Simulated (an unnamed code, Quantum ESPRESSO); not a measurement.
# CdH2 (invented, CdI2 type): band edges in two programs, part 3 of 4

Wanted: the same band-edge quantities of CdH2 (invented, CdI2 type) from two programs at one cell.

Quantum ESPRESSO 7.5 and the unnamed code; DFT PBE, scalar-relativistic, plane waves, SG15 norm-conserving pseudopotentials (the session's first sound run).

So far, gap (eV): step 4 (effective masses, Quantum ESPRESSO) 1.60.

## Step 7: Zone-centre phonons and dielectric response, Quantum ESPRESSO

Polar scattering is set by the two dielectric constants and the longitudinal optical modes, which linear response at the zone centre gives.

This step: DFT PBE, scalar-relativistic, plane waves, SG15 norm-conserving pseudopotentials (Quantum ESPRESSO 7.5).

ph.in reads:

```
phonons
 &inputph
    prefix='x',
    outdir='./tmp',
    fildyn='g.dyn',
    tr2_ph=1.0d-16,
    epsil=.true.,
 /
0.000000000 0.000000000 0.000000000
```

scf.in reads:

```
 &control
    calculation='scf',
    prefix='x',
    outdir='./tmp',
    pseudo_dir='./pseudo',
    tprnfor=.true.,
    tstress=.true.,
 /
 &system
    ibrav=0,
    nat=3,
    ntyp=2,
    ecutwfc=60.0,
    occupations='fixed',
    nbnd=13,
 /
 &electrons
    conv_thr=1.0d-12,
    mixing_beta=0.7,
    electron_maxstep=100,
 /
ATOMIC_SPECIES
 Cd    112.4140  Cd.upf
 H       1.0080  H.upf
CELL_PARAMETERS angstrom
     3.169670941    0.000000000    0.000000000
    -1.584835470    2.745015557    0.000000000
     0.000000000    0.000000000    5.156278578
ATOMIC_POSITIONS crystal
 Cd     0.000000000   0.000000000   0.000000000
 H      0.333333333   0.666666667   0.197676118
 H      0.666666667   0.333333333   0.802323882
K_POINTS automatic
 9 9 4 0 0 0
```

On the command line:

```console
OMP_NUM_THREADS=1 mpirun -n 4 ph.x -nk 4 -in ph.in > ph.out
```

The log of the run:

```text
[banner, memory and clock lines left out]
Program PHONON v.7.5

     ./tmp/x.save/

     IMPORTANT: XC functional enforced from input :
     Exchange-correlation= PBE
                           (   1   4   3   4   0   0   0)
     Any further DFT definition will be discarded
     Please, verify this is what you really want

     G-vector sticks info

     Reading collected, re-writing distributed wavefunctions in ./tmp/

     Number and degeneracy of irreps per q-point
       N         xq(1)         xq(2)         xq(3)   N irreps
       1   0.000000000   0.000000000   0.000000000       6
        1   2   1   1   2   2

     Calculation of q =    0.0000000   0.0000000   0.0000000

     phonons

     bravais-lattice index     =            0
     lattice parameter (alat)  =       5.9898  a.u.
     unit-cell volume          =     302.7554 (a.u.)^3
     number of atoms/cell      =            3
     number of atomic types    =            2
     kinetic-energy cut-off    =      60.0000  Ry
     charge density cut-off    =     240.0000  Ry
     convergence threshold     =      1.0E-16
     beta                      =       0.7000
     number of iterations used =            4
     Exchange-correlation= PBE
                           (   1   4   3   4   0   0   0)

     celldm(1)=    5.98981  celldm(2)=    0.00000  celldm(3)=    0.00000
     celldm(4)=    0.00000  celldm(5)=    0.00000  celldm(6)=    0.00000

     crystal axes: (cart. coord. in units of alat)
               a(1) = (  1.0000  0.0000  0.0000 )
               a(2) = ( -0.5000  0.8660  0.0000 )
               a(3) = (  0.0000  0.0000  1.6268 )

     reciprocal axes: (cart. coord. in units 2 pi/alat)
               b(1) = (  1.0000  0.5774 -0.0000 )
               b(2) = (  0.0000  1.1547  0.0000 )
               b(3) = (  0.0000 -0.0000  0.6147 )

     Atoms inside the unit cell:

     Cartesian axes

     site n.  atom      mass           positions (alat units)
        1  Cd    112.4140   tau(    1) = (    0.00000    0.00000    0.00000  )
        2  H       1.0080   tau(    2) = (   -0.00000    0.57735    0.32157  )
        3  H       1.0080   tau(    3) = (    0.50000    0.28868    1.30518  )

     Computing dynamical matrix for
                    q = (   0.0000000   0.0000000   0.0000000 )

     13 Sym.Ops. (with q -> -q+G )

     G cutoff =  218.1110  (  19027 G-vectors)     FFT grid: ( 30, 30, 50)
     number of k points=    43
                       cart. coord. in units 2pi/alat
        k(    1) = (   0.0000000   0.0000000   0.0000000), wk =   0.0061728
        k(    2) = (   0.0000000   0.0000000   0.1536802), wk =   0.0123457
        k(    3) = (   0.0000000   0.0000000  -0.3073603), wk =   0.0061728
        k(    4) = (   0.0000000   0.1283001   0.0000000), wk =   0.0370370
        k(    5) = (   0.0000000   0.1283001   0.1536802), wk =   0.0370370
        k(    6) = (   0.0000000   0.1283001  -0.3073603), wk =   0.0370370
        k(    7) = (   0.0000000   0.2566001   0.0000000), wk =   0.0370370
        k(    8) = (   0.0000000   0.2566001   0.1536802), wk =   0.0370370
        k(    9) = (   0.0000000   0.2566001  -0.3073603), wk =   0.0370370
        k(   10) = (   0.0000000   0.3849002   0.0000000), wk =   0.0370370
        k(   11) = (   0.0000000   0.3849002   0.1536802), wk =   0.0370370
        k(   12) = (   0.0000000   0.3849002  -0.3073603), wk =   0.0370370
        k(   13) = (   0.0000000   0.5132002   0.0000000), wk =   0.0370370
        k(   14) = (   0.0000000   0.5132002   0.1536802), wk =   0.0370370
        k(   15) = (   0.0000000   0.5132002  -0.3073603), wk =   0.0370370
        k(   16) = (   0.1111111   0.1924501   0.0000000), wk =   0.0370370
[...]
k(   36) = (   0.3333333   0.5773503  -0.3073603), wk =   0.0123457
        k(   37) = (   0.0000000   0.1283001  -0.1536802), wk =   0.0370370
        k(   38) = (   0.0000000   0.2566001  -0.1536802), wk =   0.0370370
        k(   39) = (   0.0000000   0.3849002  -0.1536802), wk =   0.0370370
        k(   40) = (   0.0000000   0.5132002  -0.1536802), wk =   0.0370370
        k(   41) = (  -0.1111111   0.3207501  -0.1536802), wk =   0.0740741
        k(   42) = (  -0.1111111   0.4490502  -0.1536802), wk =   0.0740741
        k(   43) = (  -0.2222222   0.5132002  -0.1536802), wk =   0.0740741

     PseudoPot. # 1 for Cd read from file:
     ./pseudo/Cd.upf
     Pseudo is Norm-conserving, Zval = 20.0
     Using radial grid of  602 points,  6 beta functions with:
                l(1) =   0
                l(2) =   0
                l(3) =   1
                l(4) =   1
                l(5) =   2
                l(6) =   2

     PseudoPot. # 2 for H  read from file:
     ./pseudo/H.upf
     Pseudo is Norm-conserving, Zval =  1.0
     Using radial grid of  602 points,  2 beta functions with:
                l(1) =   0
                l(2) =   0

     Mode symmetry, D_3d (-3m)  point group:

     Electric field:
     Dielectric constant
     Born effective charges as d Force / d E

     Atomic displacements:
     There are    6 irreducible representations

     Representation     1      1 modes -  To be done

     Representation     2      2 modes -  To be done

     Representation     3      1 modes -  To be done

     Representation     4      1 modes -  To be done

     Representation     5      2 modes -  To be done

     Representation     6      2 modes -  To be done

     Alpha used in Ewald sum =   2.3000

     Electric Fields Calculation

      thresh= 1.000E-02 alpha_mix =  0.700 |ddv_scf|^2 =  2.823E-06

      thresh= 1.680E-04 alpha_mix =  0.700 |ddv_scf|^2 =  1.859E-06

      thresh= 1.363E-04 alpha_mix =  0.700 |ddv_scf|^2 =  2.061E-08

      thresh= 1.436E-05 alpha_mix =  0.700 |ddv_scf|^2 =  1.585E-10

      thresh= 1.259E-06 alpha_mix =  0.700 |ddv_scf|^2 =  6.530E-12

      thresh= 2.555E-07 alpha_mix =  0.700 |ddv_scf|^2 =  9.877E-14

      thresh= 3.143E-08 alpha_mix =  0.700 |ddv_scf|^2 =  6.061E-15

      thresh= 7.785E-09 alpha_mix =  0.700 |ddv_scf|^2 =  4.052E-16

      thresh= 2.013E-09 alpha_mix =  0.700 |ddv_scf|^2 =  3.756E-17

     End of electric fields calculation

          Dielectric constant in cartesian axis

          (       7.506020015      -0.000000001       0.000000000 )
          (      -0.000000001       7.506020013      -0.000000000 )
          (       0.000000000       0.000000000       2.643160093 )

          Effective charges (d Force / dE) in cartesian axis without acoustic sum rule applied (asr)

           atom    1  Cd    Mean Z*:        2.06518
      Ex  (        2.73653        0.00000        0.00000 )
      Ey  (        0.00000        2.73653       -0.00000 )
      Ez  (        0.00000        0.00000        0.72246 )
           atom    2  H     Mean Z*:       -1.03189
      Ex  (       -1.36692        0.00000        0.00000 )
      Ey  (        0.00000       -1.36692        0.00000 )
      Ez  (        0.00000        0.00000       -0.36183 )
           atom    3  H     Mean Z*:       -1.03189
      Ex  (       -1.36692        0.00000        0.00000 )
      Ey  (        0.00000       -1.36692        0.00000 )
      Ez  (        0.00000       -0.00000       -0.36183 )

          Effective charges Sum: Mean:        0.00140
              0.00270        0.00000        0.00000
              0.00000        0.00270        0.00000
              0.00000       -0.00000       -0.00120

          Effective charges (d Force / dE) in cartesian axis with asr applied:
           atom    1  Cd    Mean Z*:        2.06471
      E*x (        2.73563        0.00000        0.00000 )
      E*y (        0.00000        2.73563       -0.00000 )
      E*z (       -0.00000        0.00000        0.72286 )
           atom    2  H     Mean Z*:       -1.03235
      E*x (       -1.36782       -0.00000        0.00000 )
      E*y (       -0.00000       -1.36782        0.00000 )
      E*z (        0.00000       -0.00000       -0.36143 )
           atom    3  H     Mean Z*:       -1.03235
      E*x (       -1.36782       -0.00000        0.00000 )
      E*y (       -0.00000       -1.36782        0.00000 )
      E*z (       -0.00000       -0.00000       -0.36143 )

     Representation #   1 mode #   1

     Self-consistent Calculation

      thresh= 1.000E-02 alpha_mix =  0.700 |ddv_scf|^2 =  5.964E-07

      thresh= 7.723E-05 alpha_mix =  0.700 |ddv_scf|^2 =  5.295E-08

      thresh= 2.301E-05 alpha_mix =  0.700 |ddv_scf|^2 =  1.523E-09

      thresh= 3.903E-06 alpha_mix =  0.700 |ddv_scf|^2 =  8.808E-11

      thresh= 9.385E-07 alpha_mix =  0.700 |ddv_scf|^2 =  7.103E-13

      thresh= 8.428E-08 alpha_mix =  0.700 |ddv_scf|^2 =  1.906E-14

      thresh= 1.381E-08 alpha_mix =  0.700 |ddv_scf|^2 =  6.880E-16

[...]
End of self-consistent calculation

     Convergence has been achieved

     Representation #   2 modes #   2   3

     Self-consistent Calculation

[...]
End of self-consistent calculation

     Convergence has been achieved

     Representation #   3 mode #   4

     Self-consistent Calculation

[...]
End of self-consistent calculation

     Convergence has been achieved

     Representation #   4 mode #   5

     Self-consistent Calculation

[...]
End of self-consistent calculation

     Convergence has been achieved

     Representation #   5 modes #   6   7

     Self-consistent Calculation

[...]
thresh= 4.897E-09 alpha_mix =  0.700 |ddv_scf|^2 =  4.075E-17

     End of self-consistent calculation

     Convergence has been achieved

     Representation #   6 modes #   8   9

     Self-consistent Calculation

      thresh= 1.000E-02 alpha_mix =  0.700 |ddv_scf|^2 =  1.702E-05

      thresh= 4.125E-04 alpha_mix =  0.700 |ddv_scf|^2 =  1.892E-06

      thresh= 1.375E-04 alpha_mix =  0.700 |ddv_scf|^2 =  5.017E-10

      thresh= 2.240E-06 alpha_mix =  0.700 |ddv_scf|^2 =  1.115E-11

      thresh= 3.339E-07 alpha_mix =  0.700 |ddv_scf|^2 =  9.992E-14

      thresh= 3.161E-08 alpha_mix =  0.700 |ddv_scf|^2 =  1.881E-15

      thresh= 4.337E-09 alpha_mix =  0.700 |ddv_scf|^2 =  1.919E-17

     End of self-consistent calculation

     Convergence has been achieved

     Number of q in the star =    1
     List of q in the star:
          1   0.000000000   0.000000000   0.000000000

          Dielectric constant in cartesian axis

          (       7.506020015      -0.000000001       0.000000000 )
          (      -0.000000001       7.506020013      -0.000000000 )
          (       0.000000000       0.000000000       2.643160093 )

          Effective charges (d Force / dE) in cartesian axis without acoustic sum rule applied (asr)

           atom    1  Cd    Mean Z*:        2.06518
      Ex  (        2.73653        0.00000        0.00000 )
      Ey  (        0.00000        2.73653       -0.00000 )
      Ez  (        0.00000        0.00000        0.72246 )
           atom    2  H     Mean Z*:       -1.03189
      Ex  (       -1.36692        0.00000        0.00000 )
      Ey  (        0.00000       -1.36692        0.00000 )
      Ez  (        0.00000        0.00000       -0.36183 )
           atom    3  H     Mean Z*:       -1.03189
      Ex  (       -1.36692        0.00000        0.00000 )
      Ey  (        0.00000       -1.36692        0.00000 )
      Ez  (        0.00000       -0.00000       -0.36183 )

          Effective charges Sum: Mean:        0.00140
              0.00270        0.00000        0.00000
              0.00000        0.00270        0.00000
              0.00000       -0.00000       -0.00120

          Effective charges (d Force / dE) in cartesian axis with asr applied:
           atom    1  Cd    Mean Z*:        2.06471
      E*x (        2.73563        0.00000        0.00000 )
      E*y (        0.00000        2.73563       -0.00000 )
      E*z (       -0.00000        0.00000        0.72286 )
           atom    2  H     Mean Z*:       -1.03235
      E*x (       -1.36782       -0.00000        0.00000 )
      E*y (       -0.00000       -1.36782        0.00000 )
      E*z (        0.00000       -0.00000       -0.36143 )
           atom    3  H     Mean Z*:       -1.03235
      E*x (       -1.36782       -0.00000        0.00000 )
      E*y (       -0.00000       -1.36782        0.00000 )
      E*z (       -0.00000       -0.00000       -0.36143 )

     Diagonalizing the dynamical matrix

     q = (    0.000000000   0.000000000   0.000000000 )

 **************************************************************************
     freq (    1) =      -0.151667 [THz] =      -5.059080 [cm-1]
     freq (    2) =      -0.151667 [THz] =      -5.059080 [cm-1]
     freq (    3) =       0.104460 [THz] =       3.484414 [cm-1]
     freq (    4) =       8.694907 [THz] =     290.030881 [cm-1]
     freq (    5) =       8.694907 [THz] =     290.030881 [cm-1]
     freq (    6) =      22.946316 [THz] =     765.406709 [cm-1]
     freq (    7) =      24.649326 [THz] =     822.213029 [cm-1]
     freq (    8) =      24.649326 [THz] =     822.213029 [cm-1]
     freq (    9) =      28.857863 [THz] =     962.594708 [cm-1]
 **************************************************************************

     Mode symmetry, D_3d (-3m)  point group:

     freq (   1-   2) =         -5.1  [cm-1]   --> E_u  L_3'       I
     freq (   3-   3) =          3.5  [cm-1]   --> A_2u L_2'       I
     freq (   4-   5) =        290.0  [cm-1]   --> E_u  L_3'       I
     freq (   6-   6) =        765.4  [cm-1]   --> A_2u L_2'       I
     freq (   7-   8) =        822.2  [cm-1]   --> E_g  L_3        R
     freq (   9-   9) =        962.6  [cm-1]   --> A_1g L_1        R
```

ε∞:

```
7.51 0.00 0.00
0.00 7.51 0.00
0.00 0.00 2.64
```

Born charge (rows field, columns displacement), before the sum rule (e), principal values of the symmetric part by kind of site:

```csv
atom,atoms with these values,low,middle,high,mean
Cd1,1,0.72,2.74,2.74,2.07
H2,2,-1.37,-1.37,-0.36,-1.03
```

In full for Cd1:

```
2.74 0.00 0.00
0.00 2.74 0.00
0.00 0.00 0.72
```

Normalised displacements of the dynamical-matrix file; no sum rule. Modes at Γ, with each element's share of the kinetic energy (negative means imaginary):

```csv
mode,frequency (cm⁻¹),symmetry,Cd %,H %
1,-5.1,E_u L_3' I,98,2
2,-5.1,E_u L_3' I,98,2
3,3.5,A_2u L_2' I,98,2
4,290.0,E_u L_3' I,2,98
5,290.0,E_u L_3' I,2,98
6,765.4,A_2u L_2' I,2,98
7,822.2,E_g L_3 R,0,100
8,822.2,E_g L_3 R,0,100
9,962.6,A_1g L_1 R,0,100
```

Displacements in mode 4 (290.0 cm⁻¹), the largest set to 1:
```
Cd1 -0.01 -0.02  0.00
H2   0.44  1.00  0.00
H3   0.44  1.00  0.00
```

Displacements in mode 9 (962.6 cm⁻¹), the largest set to 1:
```
Cd1  0.00  0.00  0.00
H2   0.00  0.00 -1.00
H3   0.00  0.00  1.00
```

The principal values of the ε∞ are 2.64, 7.51 and 7.51. Mean Born charge (rows field, columns displacement), before the sum rule: Cd1 2.07, H2 -1.03 e.

## Step 8: Modes, infrared intensities and the static constant, Quantum ESPRESSO

The dynamical matrix is diagonalised with the sum rule, and the modes' dipoles give the ionic part of the static constant.

dynmat.in reads:

```
 &input
    fildyn='g.dyn',
    asr='simple',
    fileig='dynmat.eig',
    lperm=.true.,
 /
```

On the command line:

```console
dynmat.x -in dynmat.in > dynmat.out
```

The log of the run:

```text
[banner, memory and clock lines left out]
Program DYNMAT v.7.5

     Reading Dynamical Matrix from file g.dyn
     ...Force constants read
     ...epsilon and Z* read
     A direction for q was not specified:TO-LO splitting will be absent

     Polarizability (A^3 units)
     multiply by 0.380466 for Clausius-Mossotti correction
        23.227416   -0.000000    0.000000
        -0.000000   23.227416    0.000000
         0.000000   -0.000000    5.866315

     IR activities are in (D/A)^2/amu units

# mode   [cm-1]    [THz]      IR
    1     -0.00   -0.0000    0.0000
    2      0.00    0.0000    0.0000
    3      0.00    0.0000    0.0000
    4    291.43    8.7369   87.1792
    5    291.43    8.7369   87.1792
    6    765.45   22.9477    6.0871
    7    822.72   24.6644    0.0000
    8    822.72   24.6644    0.0000
    9    962.63   28.8590    0.0000

Electronic dielectric permittivity tensor (relative, adimensional)
         7.506020   -0.000000    0.000000
        -0.000000    7.506020    0.000000
         0.000000   -0.000000    2.643160

 ... with zone-center polar mode contributions
        56.303472    0.000000   -0.000000
         0.000000   56.303472   -0.000000
        -0.000000   -0.000000    3.137048

0     0.000000   0.000000   )
 ( -0.560646   0.000000     0.430902   0.000000    -0.000000   0.000000   )
 (  0.560646   0.000000    -0.430902   0.000000     0.000000   0.000000   )
     freq (    9) =      28.858980 [THz] =     962.631954 [cm-1]
 (  0.000000   0.000000    -0.000000   0.000000     0.000000   0.000000   )
 (  0.000000   0.000000    -0.000000   0.000000    -0.707107   0.000000   )
 (  0.000000   0.000000     0.000000   0.000000     0.707107   0.000000   )
 **************************************************************************
```

Unit eigenvectors of the mass-weighted matrix after the sum rule; no LO-TO term. The modes at Γ (shares of kinetic energy by element, %):

```csv
mode,frequency (cm⁻¹),symmetry,Cd %,H %
1,0.0,E_u L_3' I,98,2
2,0.0,E_u L_3' I,98,2
3,0.0,A_2u L_2' I,98,2
4,291.4,E_u L_3' I,2,98
5,291.4,E_u L_3' I,2,98
6,765.4,A_2u L_2' I,2,98
7,822.7,E_g L_3 R,0,100
8,822.7,E_g L_3 R,0,100
9,962.6,A_1g L_1 R,0,100
```

Each mode apart, no LO-TO term. Infrared lines, with heights relative to the strongest:

```csv
position (cm⁻¹),lines merged,label,"IR intensity, relative"
291,2,E_u L_3' I,100
765,1,A_2u L_2' I,3.5
823,2,E_g L_3 R,0.0
963,1,A_1g L_1 R,0.0
```

ε₀ (ions relaxed, fixed cell):

```
56.30  0.00  0.00
 0.00 56.30  0.00
 0.00  0.00  3.14
```

The highest mode in this list at Γ, 962.6 cm⁻¹, is mostly motion of H (100 % of the kinetic energy). The strongest infrared line lies at 291 cm⁻¹ (E_u L_3' I).

[end of part 3 of 4]

[Launcher and loader lines and one remark on files are left out of these logs.]

[Logs are printed without paths, hosts, clocks, repeated set-up lines and the standing remarks that a program may print on its own settings, such as how far it seeks lower states.]

[Hosts, paths, dates, database ids (printed as entryN), source tags and the programs' standing remarks are cut or masked in the printed files.]
